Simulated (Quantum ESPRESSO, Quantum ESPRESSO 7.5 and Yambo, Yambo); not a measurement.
**GeH (chair-type functionalised monolayer): G0W0 with Yambo, start to end**

How does a plane-wave GW calculation on GeH (chair-type functionalised monolayer) run from the first input to the gap?

Calculated with Quantum ESPRESSO 7.5 and Yambo 5.3.0; PBE and many-body steps on it, plane waves.

### 1. The starting structure

The cell holds 4 atoms: 2 Ge and 2 H. Cell: a = 4.071 Å, b = 4.071 Å, c = 17.000 Å, α = 90.0°, β = 90.0°, γ = 120.0°. Vacuum lies along c.

Structure file:

```cif
data_structure
_symmetry_space_group_name_H-M 'P 1'
_symmetry_Int_Tables_number 1
_cell_length_a 4.0709
_cell_length_b 4.0709
_cell_length_c 17.0000
_cell_angle_alpha 90.000
_cell_angle_beta 90.000
_cell_angle_gamma 120.000
_cell_volume 243.98
loop_
_atom_site_label
_atom_site_type_symbol
_atom_site_fract_x
_atom_site_fract_y
_atom_site_fract_z
_atom_site_occupancy
Ge1 Ge 0.33333 0.66667 0.52161 1
Ge2 Ge 0.66667 0.33333 0.47839 1
H3 H 0.33333 0.66667 0.61286 1
H4 H 0.66667 0.33333 0.38714 1
```

The structure was relaxed with PBE. The runs that relaxed it are not among those shown.

### 2. Ground state

This step: Quantum ESPRESSO 7.5; DFT, PBE, plane waves, norm-conserving pseudopotentials.

The ground-state density comes first.

Input file pw.in:

```
&control
  calculation = 'scf'
  prefix = 'x'
  outdir = 'o'
  pseudo_dir = 'pseudo'
/
&system
  ibrav = 0
  nat = 4
  ntyp = 2
  ecutwfc = 116.0
  nbnd = 29
  force_symmorphic = .true.
/
&electrons
  conv_thr = 1e-10
  electron_maxstep = 80
  mixing_beta = 0.5
/
ATOMIC_SPECIES
  Ge 72.63 Ge.upf
  H 1.008 H.upf
CELL_PARAMETERS angstrom
  4.0708848731 0.0000000002 0.0000000000
  -2.0354424367 3.5254897158 0.0000000000
  0.0000000000 0.0000000000 17.0000000000
ATOMIC_POSITIONS crystal
  Ge 0.3333333333 0.6666666667 0.5216105832
  Ge 0.6666666667 0.3333333333 0.4783894168
  H 0.3333333333 0.6666666667 0.6128565577
  H 0.6666666667 0.3333333333 0.3871434423
K_POINTS automatic
  9 9 1 0 0 0
```

Launch:

```console
$ OMP_NUM_THREADS=1 mpirun -n 4 pw.x -nk 4 -in pw.in > pw.out
```

The log of the run:

```text
Program PWSCF v.7.5 starts

     This program is part of the open-source Quantum ESPRESSO suite
     for quantum simulation of materials; please cite
         "P. Giannozzi et al., J. Phys.:Condens. Matter 21 395502 (2009);
         "P. Giannozzi et al., J. Phys.:Condens. Matter 29 465901 (2017);
         "P. Giannozzi et al., J. Chem. Phys. 152 154105 (2020);
     in publications or presentations arising from this work. More details at
     Message from routine setup:
     using ibrav=0 with symmetry is DISCOURAGED, use correct ibrav instead

     G-vector sticks info

     bravais-lattice index     =            0
     lattice parameter (alat)  =       7.6929  a.u.
     unit-cell volume          =    1646.4699 (a.u.)^3
     number of atoms/cell      =            4
     number of atomic types    =            2
     number of electrons       =        46.00
     number of Kohn-Sham states=           29
     kinetic-energy cutoff     =     116.0000  Ry
     charge density cutoff     =     464.0000  Ry
     scf convergence threshold =      1.0E-10
     mixing beta               =       0.5000
     number of iterations used =            8  plain     mixing
     Exchange-correlation= PBE
                           (   1   4   3   4   0   0   0)

     celldm(1)=   7.692857  celldm(2)=   0.000000  celldm(3)=   0.000000
     celldm(4)=   0.000000  celldm(5)=   0.000000  celldm(6)=   0.000000

     crystal axes: (cart. coord. in units of alat)
               a(1) = (   1.000000   0.000000   0.000000 )
               a(2) = (  -0.500000   0.866025   0.000000 )
               a(3) = (   0.000000   0.000000   4.175996 )

     reciprocal axes: (cart. coord. in units 2 pi/alat)
               b(1) = (  1.000000  0.577350 -0.000000 )
               b(2) = ( -0.000000  1.154701  0.000000 )
               b(3) = (  0.000000 -0.000000  0.239464 )
     Pseudo is Norm-conserving + core correction, Zval = 22.0
     Generated using ONCVPSP code by D. R. Hamann
     Using radial grid of 1560 points,  6 beta functions with:
     Pseudo is Norm-conserving, Zval =  1.0
     Generated using ONCVPSP code by D. R. Hamann
     Using radial grid of 1166 points,  3 beta functions with:
     Ge               22.00    72.63000     Ge( 1.00)
     H                 1.00     1.00800     H ( 1.00)

     12 Sym. Ops., with inversion, found

   Cartesian axes

     site n.     atom                  positions (alat units)
         1        Ge     tau(   1) = (  -0.0000000   0.5773503   2.1782438  )
         2        Ge     tau(   2) = (   0.5000000   0.2886751   1.9977524  )
         3        H      tau(   3) = (  -0.0000000   0.5773503   2.5592867  )
         4        H      tau(   4) = (   0.5000000   0.2886751   1.6167096  )

     number of k points=    12
                       cart. coord. in units 2pi/alat
        k(    1) = (   0.0000000   0.0000000   0.0000000), wk =   0.0246914
        k(    2) = (  -0.0000000   0.1283001   0.0000000), wk =   0.1481481
        k(    3) = (  -0.0000000   0.2566001   0.0000000), wk =   0.1481481
        k(    4) = (  -0.0000000   0.3849002   0.0000000), wk =   0.1481481
        k(    5) = (  -0.0000000   0.5132002   0.0000000), wk =   0.1481481
        k(    6) = (   0.1111111   0.1924501   0.0000000), wk =   0.1481481
        k(    7) = (   0.1111111   0.3207501   0.0000000), wk =   0.2962963
        k(    8) = (   0.1111111   0.4490502   0.0000000), wk =   0.2962963
        k(    9) = (   0.1111111   0.5773503   0.0000000), wk =   0.1481481
        k(   10) = (   0.2222222   0.3849002   0.0000000), wk =   0.1481481
        k(   11) = (   0.2222222   0.5132002   0.0000000), wk =   0.2962963
        k(   12) = (   0.3333333   0.5773503   0.0000000), wk =   0.0493827

     Dense  grid:   277967 G-vectors     FFT dimensions: (  54,  54, 225)

     Initial potential from superposition of free atoms

     starting charge      45.9983, renormalised to      46.0000
     Starting wfcs are   28 randomized atomic wfcs +    1 random wfcs

     per-process dynamical memory:   199.9 Mb

     Self-consistent Calculation

     iteration #  1     ecut=   116.00 Ry     beta= 0.50

     Threshold (ethr) on eigenvalues was too large:
     Diagonalizing with lowered threshold

     total energy              =   -1120.88443552 Ry
     estimated scf accuracy    <       0.13457557 Ry

     iteration #  2     ecut=   116.00 Ry     beta= 0.50

     total energy              =   -1120.88362224 Ry
     estimated scf accuracy    <       0.01861488 Ry

     iteration #  3     ecut=   116.00 Ry     beta= 0.50

     total energy              =   -1120.88506152 Ry
     estimated scf accuracy    <       0.00028267 Ry

     iteration #  4     ecut=   116.00 Ry     beta= 0.50

     total energy              =   -1120.88508329 Ry
     estimated scf accuracy    <       0.00004420 Ry

     iteration #  5     ecut=   116.00 Ry     beta= 0.50

     total energy              =   -1120.88508686 Ry
     estimated scf accuracy    <       0.00000088 Ry

     iteration #  6     ecut=   116.00 Ry     beta= 0.50

     total energy              =   -1120.88508704 Ry
     estimated scf accuracy    <       0.00000006 Ry

     iteration #  7     ecut=   116.00 Ry     beta= 0.50

     total energy              =   -1120.88508706 Ry
     estimated scf accuracy    <          4.8E-09 Ry

     iteration #  8     ecut=   116.00 Ry     beta= 0.50

     total energy              =   -1120.88508706 Ry
     estimated scf accuracy    <          1.6E-10 Ry

     iteration #  9     ecut=   116.00 Ry     beta= 0.50

     End of self-consistent calculation

          k = 0.0000 0.0000 0.0000 ( 34725 PWs)   bands (ev):

  -165.0924-165.0908-112.2398-112.2398-112.2310-112.2310-112.1932-112.1927
   -26.0877 -26.0877 -26.0220 -26.0220 -25.9950 -25.9469 -25.8569 -25.8569
   -25.8402 -25.8402 -13.1279  -8.2700  -4.5254  -2.0911  -2.0911  -1.0819
     1.7735   2.0455   2.0455   2.2589   3.2625

          k =-0.0000 0.1283 0.0000 ( 34697 PWs)   bands (ev):

  -165.0924-165.0909-112.2399-112.2396-112.2313-112.2310-112.1932-112.1927
   -26.0939 -26.0916 -26.0166 -26.0128 -25.9971 -25.9442 -25.8657 -25.8646
   -25.8344 -25.8329 -13.0032  -8.2857  -4.5360  -3.3567  -2.3488   0.0220
     1.8120   1.9049   2.5005   2.5363   3.4339

          k =-0.0000 0.2566 0.0000 ( 34731 PWs)   bands (ev):

  -165.0923-165.0910-112.2400-112.2391-112.2319-112.2308-112.1931-112.1927
   -26.1051 -26.0970 -26.0168 -25.9966 -25.9944 -25.9347 -25.8788 -25.8732
   -25.8305 -25.8238 -12.6374  -8.4263  -4.7491  -4.5389  -2.8572   0.2472
     2.1732   2.3102   3.2626   3.4891   3.5529

          k =-0.0000 0.3849 0.0000 ( 34745 PWs)   bands (ev):

     [... further k-points ...]

     highest occupied, lowest unoccupied level (ev):    -2.0911   -1.0819

!    total energy              =   -1120.88508706 Ry
     estimated scf accuracy    <          3.9E-11 Ry

     The total energy is the sum of the following terms:
     one-electron contribution =   -3072.76773346 Ry
     hartree contribution      =    1503.98616593 Ry
     xc contribution           =    -111.50925545 Ry
     ewald contribution        =     559.40573592 Ry

     convergence has been achieved in   9 iterations

     XML data file, charge density, pseudopotentials, collected wavefunctions

=------------------------------------------------------------------------------=
   JOB DONE.
=------------------------------------------------------------------------------=
```

Run time: 45 s. Hardware: 4 MPI ranks of Arm Neoverse V2, shared host; peak memory 1.2 GiB; 3 min of CPU time.

Numbers from this step:

```
total energy               : -15250.4185 eV
gap                        : 1.009 eV
k of the valence top       : 0, 0, 0
k of the conduction bottom : 0, 0, 0
least direct gap           : 1.009 eV
```

The gap is direct, at Γ.

### 3. Bands along the symmetry lines

Levels along a band path, at the cheap level, show where the edges lie and whether the meshes to come will hold them.

Input file pw.in:

```
&control
  calculation = 'bands'
  prefix = 'x'
  outdir = 'o'
  pseudo_dir = 'pseudo'
/
&system
  ibrav = 0
  nat = 4
  ntyp = 2
  ecutwfc = 116.0
  nbnd = 29
  force_symmorphic = .true.
/
&electrons
  conv_thr = 1e-9
  electron_maxstep = 80
  diago_full_acc = .true.
  diago_thr_init = 5e-6
/
ATOMIC_SPECIES
  Ge 72.63 Ge.upf
  H 1.008 H.upf
CELL_PARAMETERS angstrom
  4.0708848731 0.0000000002 0.0000000000
  -2.0354424367 3.5254897158 0.0000000000
  0.0000000000 0.0000000000 17.0000000000
ATOMIC_POSITIONS crystal
  Ge 0.3333333333 0.6666666667 0.5216105832
  Ge 0.6666666667 0.3333333333 0.4783894168
  H 0.3333333333 0.6666666667 0.6128565577
  H 0.6666666667 0.3333333333 0.3871434423
K_POINTS crystal
  25
  0.00000000 0.00000000 0.00000000 1
  0.06250000 0.00000000 0.00000000 1
  0.12500000 0.00000000 0.00000000 1
  0.18750000 0.00000000 0.00000000 1
  0.25000000 0.00000000 0.00000000 1
  0.31250000 0.00000000 0.00000000 1
  0.37500000 0.00000000 0.00000000 1
  0.43750000 0.00000000 0.00000000 1
  0.50000000 0.00000000 0.00000000 1
  0.47916667 0.04166667 0.00000000 1
  0.45833333 0.08333333 0.00000000 1
  0.43750000 0.12500000 0.00000000 1
  0.41666666 0.16666666 0.00000000 1
  0.39583333 0.20833333 0.00000000 1
  0.37500000 0.25000000 0.00000000 1
  0.35416666 0.29166666 0.00000000 1
  0.33333333 0.33333333 0.00000000 1
  0.29166666 0.29166666 0.00000000 1
  0.25000000 0.25000000 0.00000000 1
  0.20833333 0.20833333 0.00000000 1
  0.16666666 0.16666666 0.00000000 1
  0.12500000 0.12500000 0.00000000 1
  0.08333333 0.08333333 0.00000000 1
  0.04166667 0.04166667 0.00000000 1
  0.00000000 0.00000000 0.00000000 1
```

The log of the run:

```text
[banner, memory and clock lines left out]
Program PWSCF v.7.5 starts

     Atomic positions and unit cell read from directory:
     o/x.save/

     Message from routine setup:
     using ibrav=0 with symmetry is DISCOURAGED, use correct ibrav instead

     G-vector sticks info

     bravais-lattice index     =            0
     lattice parameter (alat)  =       7.6929  a.u.
     unit-cell volume          =    1646.4699 (a.u.)^3
     number of atoms/cell      =            4
     number of atomic types    =            2
     number of electrons       =        46.00
     number of Kohn-Sham states=           29
     kinetic-energy cutoff     =     116.0000  Ry
     charge density cutoff     =     464.0000  Ry
     Exchange-correlation= PBE
                           (   1   4   3   4   0   0   0)

     celldm(1)=   7.692857  celldm(2)=   0.000000  celldm(3)=   0.000000
     celldm(4)=   0.000000  celldm(5)=   0.000000  celldm(6)=   0.000000

     crystal axes: (cart. coord. in units of alat)
               a(1) = (   1.000000   0.000000   0.000000 )
               a(2) = (  -0.500000   0.866025   0.000000 )
               a(3) = (   0.000000   0.000000   4.175996 )

     reciprocal axes: (cart. coord. in units 2 pi/alat)
               b(1) = (  1.000000  0.577350 -0.000000 )
               b(2) = ( -0.000000  1.154701  0.000000 )
               b(3) = (  0.000000 -0.000000  0.239464 )
     Pseudo is Norm-conserving + core correction, Zval = 22.0
     Generated using ONCVPSP code by D. R. Hamann
     Using radial grid of 1560 points,  6 beta functions with:
     Pseudo is Norm-conserving, Zval =  1.0
     Generated using ONCVPSP code by D. R. Hamann
     Using radial grid of 1166 points,  3 beta functions with:
     Ge               22.00    72.63000     Ge( 1.00)
     H                 1.00     1.00800     H ( 1.00)

     12 Sym. Ops., with inversion, found

   Cartesian axes

     site n.     atom                  positions (alat units)
         1        Ge     tau(   1) = (  -0.0000000   0.5773503   2.1782438  )
         2        Ge     tau(   2) = (   0.5000000   0.2886751   1.9977524  )
         3        H      tau(   3) = (  -0.0000000   0.5773503   2.5592867  )
         4        H      tau(   4) = (   0.5000000   0.2886751   1.6167096  )

     number of k points=    25
                       cart. coord. in units 2pi/alat
        k(    1) = (   0.0000000   0.0000000   0.0000000), wk =   0.0800000
        k(    2) = (   0.0625000   0.0360844   0.0000000), wk =   0.0800000
        k(    3) = (   0.1250000   0.0721688   0.0000000), wk =   0.0800000
[...]
[... 13 further rows ...]
        k(   24) = (   0.0416667   0.0721688   0.0000000), wk =   0.0800000
        k(   25) = (   0.0000000   0.0000000   0.0000000), wk =   0.0800000

     Dense  grid:   277967 G-vectors     FFT dimensions: (  54,  54, 225)

     The potential is recalculated from file :
     o/x.save/charge-density

     Starting wfcs are   28 randomized atomic wfcs +    1 random wfcs

     Band Structure Calculation

     End of band structure calculation

          k = 0.0000 0.0000 0.0000 ( 34725 PWs)   bands (ev):

  -165.0924-165.0908-112.2398-112.2398-112.2310-112.2310-112.1932-112.1927
   -26.0877 -26.0877 -26.0219 -26.0219 -25.9950 -25.9469 -25.8568 -25.8568
   -25.8402 -25.8402 -13.1278  -8.2700  -4.5254  -2.0911  -2.0911  -1.0819
     1.7735   2.0456   2.0456   2.2589   3.2625

          k = 0.0625 0.0361 0.0000 ( 34693 PWs)   bands (ev):

  -165.0924-165.0908-112.2398-112.2397-112.2311-112.2310-112.1932-112.1927
   -26.0899 -26.0891 -26.0198 -26.0188 -25.9958 -25.9460 -25.8604 -25.8600
[...]
1.8120   1.8993   2.1986   2.3829   3.3259

          k = 0.1250 0.0722 0.0000 ( 34713 PWs)   bands (ev):

  -165.0923-165.0908-112.2399-112.2395-112.2313-112.2309-112.1931-112.1927
[...]
1.8252   1.9394   2.5903   2.6086   3.4699

[...]
k = 0.0417 0.0722 0.0000 ( 34675 PWs)   bands (ev):

  -165.0924-165.0908-112.2398-112.2397-112.2311-112.2310-112.1932-112.1927
[...]
1.8255   1.8583   2.2615   2.4079   3.3443

          k = 0.0000 0.0000 0.0000 ( 34725 PWs)   bands (ev):

  -165.0924-165.0908-112.2398-112.2398-112.2310-112.2310-112.1932-112.1927
   -26.0877 -26.0877 -26.0219 -26.0219 -25.9950 -25.9469 -25.8568 -25.8568
   -25.8402 -25.8402 -13.1278  -8.2700  -4.5254  -2.0911  -2.0911  -1.0819
     1.7735   2.0456   2.0456   2.2589   3.2625

     XML data file, pseudopotentials, collected wavefunctions
```

It took 23 s on 4 MPI ranks; peak memory 0.91 GiB.

Numbers from this step:

```yaml
gap: 1.009 eV
k_of_the_valence_top: 0, 0, 0
k_of_the_conduction_bottom: 0, 0, 0
least_direct_gap: 1.009 eV
```

The gap is 1.009 eV, as in the run before at this level.

The electronic bands at the labelled points (eV, zero at the top of the highest filled band):

| point | band 20 | band 21 | band 22 | band 23 | band 24 | band 25 | band 26 | band 27 |
| --- | --- | --- | --- | --- | --- | --- | --- | --- |
| Γ | -6.18 | -2.43 | 0.00 | 0.00 | 1.01 | 3.86 | 4.14 | 4.14 |
| halfway | -6.42 | -2.89 | -2.49 | -0.89 | 2.27 | 4.34 | 4.47 | 5.54 |
| M | -7.65 | -3.56 | -2.75 | -1.48 | 1.95 | 3.84 | 4.75 | 6.62 |
| halfway | -7.80 | -3.43 | -2.81 | -2.40 | 3.57 | 4.02 | 4.92 | 5.34 |
| K | -8.37 | -3.17 | -3.00 | -3.00 | 4.39 | 4.59 | 4.59 | 6.75 |
| halfway | -6.56 | -3.00 | -2.59 | -1.54 | 3.68 | 3.81 | 4.52 | 5.30 |
| Γ | -6.18 | -2.43 | 0.00 | 0.00 | 1.01 | 3.86 | 4.14 | 4.14 |

The electronic bands as a text plot (rows in eV, shown from -8.0 to 4.3 only):

```
    4.1 |++++++++++++++++++++++++++++++++  +++++++++   ++++++++++
    3.6 |                          +                +++++++++
    3.1 |                        ++                    +++
    2.5 |      +++              +                         +++
    2.0 |    ++   ++++++++++++++
    1.5 | +++                                                +++
    1.0 |+                                                      +
    0.5 |
    0.0 |****                                                ****
   -0.5 | ********                                        ******
   -1.1 |         *****                                ***
   -1.6 |    **        **********                   ***   ***
   -2.1 |      ***               **              ***
   -2.6 |*****************************     **********************
   -3.1 |         *****             *******************
   -3.6 |              *************
   -4.1 |
   -4.7 |
   -5.2 |
   -5.7 |
   -6.2 |************                                  **********
   -6.7 |            **                          ******
   -7.2 |              *****                  ***
   -7.7 |                   **********     ***
         Γ                   M           K                      Γ
```

[end of part 1 of 3]

[Paths, hosts, dates, memory and timing lines, banners, echoed tables and standing remarks are left out of the program output.]

[Logs are printed without paths, hosts, clocks, repeated set-up lines and the standing remarks that a program may print on its own settings, such as how far it seeks lower states.]

[Runs of the session that timed out or met a known fault of the program may be left out.]

[Hosts, paths, dates, database ids (printed as entryN), source tags and the programs' standing remarks are cut or masked in the printed files.]
